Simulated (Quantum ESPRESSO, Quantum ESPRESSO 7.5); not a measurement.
**1T-SnS2, 2 layers, AA stacking: a series in the field along the normal**

Wanted: a table for 1T-SnS2, 2 layers, AA stacking against the field along the normal, and what can be fitted to it.

Main program and level: Quantum ESPRESSO 7.5; plane-wave DFT, PBE, GBRV ultrasoft pseudopotentials (geometry by pw.x at PBE-D3(BJ), GBRV ultrasoft).

## 1. Set-up

The cell holds 6 atoms: 4 S and 2 Sn. Its edges and angles: a = 3.700 Å, b = 3.700 Å, c = 23.830 Å, α = 90.0°, β = 90.0°, γ = 120.0°. It derives from SnS2. Vacuum lies along c.

Set-up: Cell and atoms are relaxed without a field with a D3(BJ) correction and then held. Sawtooth field with dipole correction, 17 Å of vacuum in the starting cell, Fermi-Dirac smearing of 0.002 Ry; bands along a path at each field.

Members -0.05, 0.1, -0.1, 0.2, -0.2, 0.3 and -0.3 took the same steps and show in the table alone.

## 2. Relaxing cell and ions of the reference

What the set-up leaves free in this member is relaxed.

Input file ref.relax.in:

```
&control
  prefix = 'ref.relax'
  outdir = './out'
  pseudo_dir = './pseudo'
  nstep = 80
  forc_conv_thr = 0.0004
  calculation = 'vc-relax'
  etot_conv_thr = 1e-06
/
&system
  ibrav = 0
  nat = 6
  ntyp = 2
  ecutwfc = 50
  ecutrho = 250
  vdw_corr = 'grimme-d3'
  dftd3_version = 4
  occupations = 'smearing'
  smearing = 'fd'
  degauss = 0.004
/
&electrons
  conv_thr = 1e-09
  mixing_beta = 0.4
  electron_maxstep = 120
  mixing_mode = 'plain'
/
&ions
/
&cell
  cell_dofree = '2Dxy'
  press_conv_thr = 0.3
/
ATOMIC_SPECIES
  S   32.0600  s_pbe_v1.4.uspp.F.UPF
  Sn  118.7100  sn_pbe_v1.4.uspp.F.UPF
CELL_PARAMETERS angstrom
  3.70000000000000 0.00000000000000 0.00000000000000
  -1.85000000000000 3.20429399400242 0.00000000000000
  0.00000000000000 0.00000000000000 23.83033368530590
ATOMIC_POSITIONS crystal
  S   0.666666666700 0.333333333300 0.356688249197
  Sn  0.000000000000 0.000000000000 0.394773465851
  S   0.333333333300 0.666666666700 0.432858682504
  S   0.666666666700 0.333333333300 0.567141317496
  Sn  0.000000000000 0.000000000000 0.605226534149
  S   0.333333333300 0.666666666700 0.643311750803
K_POINTS automatic
  12 12 1 0 0 0
```

The run is started by

```bash
$ OMP_NUM_THREADS=1 mpirun -n 4 pw.x -nk 4 -in ref.relax.in > ref.relax.out
```

Output:

```text
Program PWSCF v.7.5 starts
[citation notice left out]

     Parallel version (MPI & OpenMP), running on       4 processor cores
     Number of MPI processes:                 4
     Threads/MPI process:                     1

     MPI processes distributed on     1 nodes
[...]
Current dimensions of program PWSCF are:
     Max number of different atomic species (ntypx) = 10
     Max number of k-points (npk) =  40000
     Max angular momentum in pseudopotentials (lmaxx) =  4
     Message from routine setup:
     using ibrav=0 with symmetry is DISCOURAGED, use correct ibrav instead

     K-points division:     npool     =       4
     Subspace diagonalization in iterative solution of the eigenvalue problem:
     a serial algorithm will be used

     G-vector sticks info
     --------------------
     sticks:   dense  smooth     PW     G-vecs:    dense   smooth      PW
     Sum         847     673    199               127541    91235   14659

     Using Slab Decomposition

     bravais-lattice index     =            0
     lattice parameter (alat)  =       6.9920  a.u.
     unit-cell volume          =    1906.6053 (a.u.)^3
     number of atoms/cell      =            6
     number of atomic types    =            2
     number of electrons       =        52.00
     number of Kohn-Sham states=           31
     kinetic-energy cutoff     =      50.0000  Ry
     charge density cutoff     =     250.0000  Ry
     scf convergence threshold =      1.0E-09
     mixing beta               =       0.4000
     number of iterations used =            8  plain     mixing
     energy convergence thresh.=      1.0E-06
     force convergence thresh. =      4.0E-04
     press convergence thresh. =      3.0E-01
     Exchange-correlation=  SLA  PW   PBX  PBC
                           (   1   4   3   4   0   0   0)
     nstep                     =           80

     celldm(1)=   6.991987  celldm(2)=   0.000000  celldm(3)=   0.000000
     celldm(4)=   0.000000  celldm(5)=   0.000000  celldm(6)=   0.000000

     crystal axes: (cart. coord. in units of alat)
               a(1) = (   1.000000   0.000000   0.000000 )
               a(2) = (  -0.500000   0.866025   0.000000 )
               a(3) = (   0.000000   0.000000   6.440631 )

     reciprocal axes: (cart. coord. in units 2 pi/alat)
               b(1) = (  1.000000  0.577350 -0.000000 )
               b(2) = (  0.000000  1.154701  0.000000 )
               b(3) = (  0.000000 -0.000000  0.155264 )

     PseudoPot. # 1 for S  read from file:
     ./pseudo/s_pbe_v1.4.uspp.F.UPF
     Pseudo is Ultrasoft + core correction, Zval =  6.0
     Generated by new atomic code, or converted to UPF format
     Using radial grid of  907 points,  6 beta functions with:
                l(1) =   0
                l(2) =   0
                l(3) =   1
                l(4) =   1
                l(5) =   2
                l(6) =   2
     Q(r) pseudized with  8 coefficients,  rinner =    1.300   1.300   1.300
                                                       1.300   1.300

     PseudoPot. # 2 for Sn read from file:
     ./pseudo/sn_pbe_v1.4.uspp.F.UPF
     Pseudo is Ultrasoft + core correction, Zval = 14.0
     Generated by new atomic code, or converted to UPF format
     Using radial grid of  891 points,  6 beta functions with:
                l(1) =   0
                l(2) =   0
                l(3) =   1
                l(4) =   1
                l(5) =   2
                l(6) =   2
     Q(r) pseudized with  8 coefficients,  rinner =    1.350   1.350   1.350
                                                       1.350   1.350

     atomic species   valence    mass     pseudopotential
     S                 6.00    32.06000     S ( 1.00)
     Sn               14.00   118.71000     Sn( 1.00)

     12 Sym. Ops., with inversion, found

   Cartesian axes

     site n.     atom                  positions (alat units)
         1        S      tau(   1) = (   0.5000000   0.2886751   2.2972973  )
         2        Sn     tau(   2) = (   0.0000000   0.0000000   2.5425901  )
         3        S      tau(   3) = (  -0.0000000   0.5773503   2.7878829  )
         4        S      tau(   4) = (   0.5000000   0.2886751   3.6527478  )
         5        Sn     tau(   5) = (   0.0000000   0.0000000   3.8980406  )
         6        S      tau(   6) = (  -0.0000000   0.5773503   4.1433334  )

     --------------------------------------------
     DFT-D3 Dispersion Correction (3-body terms):
     --------------------------------------------
       Reference C6 values for interpolation:

         atom   Coordination number   C6
         S          0.000           268.01
         S          0.995           261.99
         S          1.990           251.62
         Sn         0.000          1255.14
         Sn         0.951          1084.09
         Sn         1.950          1010.83
         Sn         2.926           818.29
         Sn         3.912           672.20

       Values used:

         atom   Coordination number  R0_AB[au]  C6      C8
         S          4.253            3.128    251.62  12327.25
         Sn         7.165            3.957    672.20  84369.06
         S          4.295            3.128    251.62  12327.25
         S          4.295            3.128    251.62  12327.25
         Sn         7.165            3.957    672.20  84369.06
         S          4.253            3.128    251.62  12327.25

         Molecular C6 ( Ry / a.u.^6 ) =     13276.96

     number of k points=    19  Fermi-Dirac smearing, width (Ry)=  0.0040
                       cart. coord. in units 2pi/alat
        k(    1) = (   0.0000000   0.0000000   0.0000000), wk =   0.0138889
        k(    2) = (   0.0000000   0.0962250   0.0000000), wk =   0.0833333
        k(    3) = (   0.0000000   0.1924501   0.0000000), wk =   0.0833333
        k(    4) = (   0.0000000   0.2886751   0.0000000), wk =   0.0833333
        k(    5) = (   0.0000000   0.3849002   0.0000000), wk =   0.0833333
        k(    6) = (   0.0000000   0.4811252   0.0000000), wk =   0.0833333
        k(    7) = (   0.0000000  -0.5773503   0.0000000), wk =   0.0416667
        k(    8) = (   0.0833333   0.1443376   0.0000000), wk =   0.0833333
        k(    9) = (   0.0833333   0.2405626   0.0000000), wk =   0.1666667
        k(   10) = (   0.0833333   0.3367877   0.0000000), wk =   0.1666667
[...]
k(   19) = (   0.3333333   0.5773503   0.0000000), wk =   0.0277778

     Dense  grid:   127541 G-vectors     FFT dimensions: (  36,  36, 240)

     Smooth grid:    91235 G-vectors     FFT dimensions: (  32,  32, 216)
[...]
-1.975464789   3.421605383   0.000000000
   0.000000000   0.000000000  23.830333685

ATOMIC_POSITIONS (crystal)
S                0.6666666667        0.3333333333        0.3412180755
Sn              -0.0000000000       -0.0000000000        0.3948584843
S                0.3333333333        0.6666666667        0.4483361858
S                0.6666666667        0.3333333333        0.5516638142
Sn              -0.0000000000       -0.0000000000        0.6051415157
S                0.3333333333        0.6666666667        0.6587819245

[...]
NEW-OLD atomic charge density approx. for the potential
     New effective cutoffs (rho, wfc):  249.52   49.82

     negative rho (up, down):  4.640E-04 0.000E+00

     total cpu time spent up to now is      144.3 secs

     per-process dynamical memory:   135.1 Mb

[...]
!    total energy              =    -415.09844796 Ry
[...]
Total force =     0.059819     Total SCF correction =     0.000057
[...]
number of bfgs steps    =   3
[...]
new trust radius        =       0.1255569099 bohr
[...]
!    total energy              =    -415.10990009 Ry
[...]
Total force =     0.021539     Total SCF correction =     0.000126
[...]
number of bfgs steps    =   4
[...]
new trust radius        =       0.1157407233 bohr
[...]
!    total energy              =    -415.12039831 Ry
[...]
Total force =     0.010369     Total SCF correction =     0.000067
[...]
number of bfgs steps    =   5
[...]
new trust radius        =       0.1273147956 bohr
[...]
!    total energy              =    -415.16270947 Ry
[...]
Total force =     0.014551     Total SCF correction =     0.000054
[...]
number of bfgs steps    =  16
[...]
new trust radius        =       0.1540238733 bohr
[...]
Self-consistent Calculation

     iteration #  1     ecut=    50.00 Ry     beta= 0.40
     Davidson diagonalization with overlap
     ethr =  1.00E-06,  avg # of iterations = 16.9

     negative rho (up, down):  1.811E-04 0.000E+00

     total cpu time spent up to now is      800.3 secs

     total energy              =    -415.11538289 Ry
     estimated scf accuracy    <       0.09817849 Ry

[...]
iteration # 15     ecut=    50.00 Ry     beta= 0.40
[...]
negative rho (up, down):  2.496E-04 0.000E+00

[...]
End of self-consistent calculation

          k = 0.0000 0.0000 0.0000 ( 11351 PWs)   bands (ev):

   -21.0730 -21.0730 -21.0727 -21.0727 -21.0294 -21.0288 -21.0036 -21.0036
   -21.0034 -21.0034 -13.8143 -13.7144 -12.1097 -11.9168  -5.5397  -4.9786
    -1.6181  -0.7731  -0.7731  -0.7128  -0.7128  -0.6618  -0.3882  -0.3882
    -0.3245  -0.3245   2.0210   2.6526   3.6091   3.6451   5.1466

          k =-0.0000 0.0976 0.0000 ( 11339 PWs)   bands (ev):

   -21.0767 -21.0766 -21.0684 -21.0684 -21.0260 -21.0257 -21.0067 -21.0067
   -21.0035 -21.0034 -13.7368 -13.6374 -12.0505 -11.8609  -5.5296  -5.0166
    -1.6676  -1.3327  -1.2470  -1.0056  -0.9338  -0.7569  -0.6432  -0.5050
    -0.3298  -0.2517   2.3919   2.7836   4.0067   4.0525   5.0875

          k =-0.0000 0.1951 0.0000 ( 11351 PWs)   bands (ev):

   -21.0888 -21.0887 -21.0571 -21.0571 -21.0193 -21.0192 -21.0119 -21.0118
   -21.0027 -21.0027 -13.5085 -13.4105 -11.8855 -11.7069  -5.5455  -5.1817
    -2.5437  -2.2752  -1.5669  -1.4346  -1.3549  -1.3506  -1.2227  -0.4887
    -0.3337  -0.2229   2.6312   2.8157   4.4091   4.6273   5.3878

          k =-0.0000 0.2927 0.0000 ( 11370 PWs)   bands (ev):

   -21.1074 -21.1072 -21.0452 -21.0451 -21.0266 -21.0264 -21.0007 -21.0006
   -20.9982 -20.9981 -13.1438 -13.0492 -11.6551 -11.4986  -5.7555  -5.5786
    -3.5126  -3.1850  -2.2045  -1.8901  -1.8719  -1.7816  -1.1632  -0.5020
    -0.4200  -0.2775   2.1882   2.4963   4.6117   4.8561   5.9050

          k =-0.0000 0.3902 0.0000 ( 11382 PWs)   bands (ev):

   -21.1272 -21.1270 -21.0387 -21.0384 -21.0352 -21.0351 -20.9881 -20.9879
   -20.9869 -20.9866 -12.6787 -12.5912 -11.4358 -11.3175  -6.2902  -6.1684
    -4.1622  -3.8888  -2.6284  -2.2315  -2.1389  -2.1267  -1.0084  -0.5998
    -0.5282  -0.3626   1.7097   1.9708   4.6273   4.7559   5.8631

          k =-0.0000 0.4878 0.0000 ( 11400 PWs)   bands (ev):

   -21.1423 -21.1421 -21.0413 -21.0412 -21.0370 -21.0365 -20.9775 -20.9773
   -20.9766 -20.9764 -12.1973 -12.1237 -11.3341 -11.2680  -6.8241  -6.7253
    -4.6007  -4.3556  -2.6813  -2.4645  -2.3712  -2.1480  -0.9302  -0.7404
    -0.6108  -0.4316   1.3915   1.5732   4.5069   4.6048   5.7074

[...]
the Fermi energy is     0.5711 ev

!    total energy              =    -415.16331694 Ry
     estimated scf accuracy    <          5.5E-11 Ry
     smearing contrib. (-TS)   =      -0.00000002 Ry
     internal energy E=F+TS    =    -415.16331693 Ry

     The total energy is F=E-TS. E is the sum of the following terms:
     one-electron contribution =   -1997.57133734 Ry
     hartree contribution      =    1016.26341170 Ry
     xc contribution           =    -119.94533208 Ry
     ewald contribution        =     686.20937984 Ry
     DFT-D3 Dispersion         =      -0.11943905 Ry

     convergence has been achieved in  15 iterations

     negative rho (up, down):  2.496E-04 0.000E+00

     Forces acting on atoms (cartesian axes, Ry/au):

     atom    1 type  1   force =     0.00000000   -0.00000000    0.00013156
     atom    2 type  2   force =     0.00000000    0.00000000   -0.00233064
     atom    3 type  1   force =     0.00000000    0.00000000    0.00212564
     atom    4 type  1   force =     0.00000000    0.00000000   -0.00212564
     atom    5 type  2   force =     0.00000000    0.00000000    0.00233064
     atom    6 type  1   force =    -0.00000000    0.00000000   -0.00013156

     Total force =     0.004465     Total SCF correction =     0.000044

     Computing stress (Cartesian axis) and pressure

     negative rho (up, down):  2.496E-04 0.000E+00
          total   stress  (Ry/bohr**3)                   (kbar)     P=       -1.16
   0.00000076   0.00000000  -0.00000000            0.11        0.00       -0.00
  -0.00000000   0.00000076  -0.00000000           -0.00        0.11       -0.00
   0.00000000   0.00000000  -0.00002512            0.00        0.00       -3.70

     Energy error            =      6.1E-04 Ry
     Gradient error          =      2.3E-03 Ry/Bohr
     Cell gradient error     =      1.1E-01 kbar

     number of scf cycles    =  18
     number of bfgs steps    =  17

     enthalpy           old  =    -415.1627094704 Ry
     enthalpy           new  =    -415.1633169418 Ry

     CASE: enthalpy          _new < enthalpy          _old

     new trust radius        =       0.0235123465 bohr
     new conv_thr            =            5.8E-11 Ry

     new unit-cell volume =   1853.84257 a.u.^3 (   274.71113 Ang^3 )
     density =      2.21030 g/cm^3

CELL_PARAMETERS (angstrom)
   3.648444521   0.000000000   0.000000000
  -1.824222261   3.159645640   0.000000000
   0.000000000   0.000000000  23.830333685

ATOMIC_POSITIONS (crystal)
S                0.6666666667        0.3333333333        0.3139319351
Sn               0.0000000000        0.0000000000        0.3764559344
S                0.3333333333        0.6666666667        0.4388157095
S                0.6666666667        0.3333333333        0.5611842905
Sn              -0.0000000000       -0.0000000000        0.6235440656
S                0.3333333333        0.6666666667        0.6860680649

[...]
NEW-OLD atomic charge density approx. for the potential
     New effective cutoffs (rho, wfc):  256.87   51.42

     Check: negative core charge=   -0.00
```

It took 18 min on 4 MPI ranks of Arm Neoverse V2, shared host; peak memory 1.1 GiB.

The steps of the relaxation (22 of 23):

```csv
step,energy less that of the first step (eV),largest force (eV/Å),volume (Å³)
1,0.0000,6.1411,282.53
2,-4.0070,3.4876,302.36
3,-5.7360,1.6869,317.03
4,-6.1849,0.7723,322.15
5,-6.3407,0.2838,321.24
6,-6.4835,0.1630,315.50
7,-6.6228,0.4401,306.86
8,-6.7798,0.6003,294.12
9,-6.8705,0.4061,280.48
10,-6.8815,0.2193,281.62
11,-6.8888,0.2330,282.30
13,-6.9161,0.2669,282.55
14,-6.9438,0.2851,281.98
15,-6.9795,0.2997,280.87
16,-7.0213,0.3004,278.98
17,-7.0592,0.1895,276.31
18,-7.0675,0.0599,274.85
19,-7.0678,0.0164,274.71
20,-7.0678,0.0083,274.67
21,-7.0678,0.0036,274.67
22,-7.0678,0.0031,274.65
23,-7.0457,0.0031,274.65
```

```csv
cell as run,before,after,change
a (Å),3.700,3.648,-1.4 %
b (Å),3.700,3.648,-1.4 %
```

The atoms that moved most (Å, along periodic axes as changes of fractional coordinates times the final cell, across vacuum about the mean position):

```csv
atom,dx,dy,dz,length
S6,0.000,0.000,1.014,1.014
S1,0.000,0.000,-1.014,1.014
Sn5,0.000,0.000,0.432,0.432
Sn2,0.000,0.000,-0.432,0.432
S4,0.000,0.000,-0.148,0.148
S3,0.000,0.000,0.148,0.148
```

The relaxed structure:

```xyz
6
Lattice="3.6480 0.0000 0.0000 -1.8240 3.1593 0.0000 0.0000 0.0000 23.8303" Properties=species:S:1:pos:R:3
S     1.8240    1.0531    7.4864
Sn    0.0000    0.0000    8.9756
S     0.0000    2.1062   10.4629
S     1.8240    1.0531   13.3674
Sn    0.0000    0.0000   14.8548
S     0.0000    2.1062   16.3439
```

 The last row is no step: it is a fresh SCF in the final cell with a new plane-wave basis, +22 meV from the row before, a sign that the cell is biased by the basis (Pulay stress).

Read from the output:

- free energy: -5648.5629 eV
- Fermi energy: 0.5805 eV

[end of part 1 of 4]

[Logs are printed without paths, hosts, clocks, repeated set-up lines and the standing remarks that a program may print on its own settings, such as how far it seeks lower states.]

[Hosts, paths, dates, database ids (printed as entryN), source tags and the programs' standing remarks are cut or masked in the printed files.]

[Maps of the electrostatic potential energy from the unnamed code leave out the sawtooth potential of an applied field or a dipole correction, so their vacuum need not be flat; planar profiles and work functions include it.]
